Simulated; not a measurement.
# Calculated records

## 4-layer honeycomb SiC (AA') in a perpendicular field

The cell holds 8 atoms: 4 C and 4 Si. Cell: a = 3.151 Å, b = 3.151 Å, c = 25.209 Å, α = 90.0°, β = 90.0°, γ = 120.0°. Regions: layer 1: honeycomb SiC, 2 atoms (1 C and 1 Si); layer 2: honeycomb SiC, 2 atoms (1 C and 1 Si); layer 3: honeycomb SiC, 2 atoms (1 C and 1 Si); layer 4: honeycomb SiC, 2 atoms (1 C and 1 Si). Vacuum lies along c.

```xyz
8
Lattice="3.1506 0.0000 0.0000 -1.5753 2.7285 0.0000 0.0000 0.0000 25.2092" Properties=species:S:1:pos:R:3
C     1.5753    0.9095    9.0000
Si    0.0000    1.8190    9.1474
C     0.0000    1.8190   11.3087
Si    1.5753    0.9095   11.2090
C     1.5753    0.9095   13.9005
Si    0.0000    1.8190   14.0002
C     0.0000    1.8190   16.2092
Si    1.5753    0.9095   16.0618
```

```
method                                     : plane-wave DFT, PBE-D3(BJ), built-in PAW (and 1 further level or step)
program                                    : unnamed code
settings of one run                        : cutoff 420 eV, 18×18×1 k-mesh, smearing width 0.02585 eV, 4 layers, stack 4-layer honeycomb SiC (AA'), PAW set soft 2
cost                                       : 6 runs, 8.4 min in all on 2 threads of Arm Neoverse N1, shared host (the runs of this entry)
notes                                      : The program’s warnings: xc potential rough in thin density. Semilocal functionals give gaps that are too small, and excitons are not included.
gap without field                          : 1.13 eV
ionisation energy, upper face              : 4.89 eV
electron affinity, upper face              : 3.76 eV
equivalent conductor thickness, atoms held : 9.13 Å
```

The induced dipole equals that of a perfect conductor 9.13 Å thick, while the outer atoms lie 7.21 Å apart; an out-of-plane ε follows only once a thickness t is chosen, by 1 − 1/ε = 9.13 Å / t. The gap goes from 1.13 eV to 1.12 eV at 0.3 V/Å.

[Logs are printed without paths, hosts, clocks, repeated set-up lines and the standing remarks that a program may print on its own settings, such as how far it seeks lower states.]

[Hosts, paths, dates, database ids (printed as entryN), source tags and the programs' standing remarks are cut or masked in the printed files.]

[Maps of the electrostatic potential energy from the program leave out the sawtooth potential of an applied field or a dipole correction, so their vacuum need not be flat; planar profiles and work functions include it.]
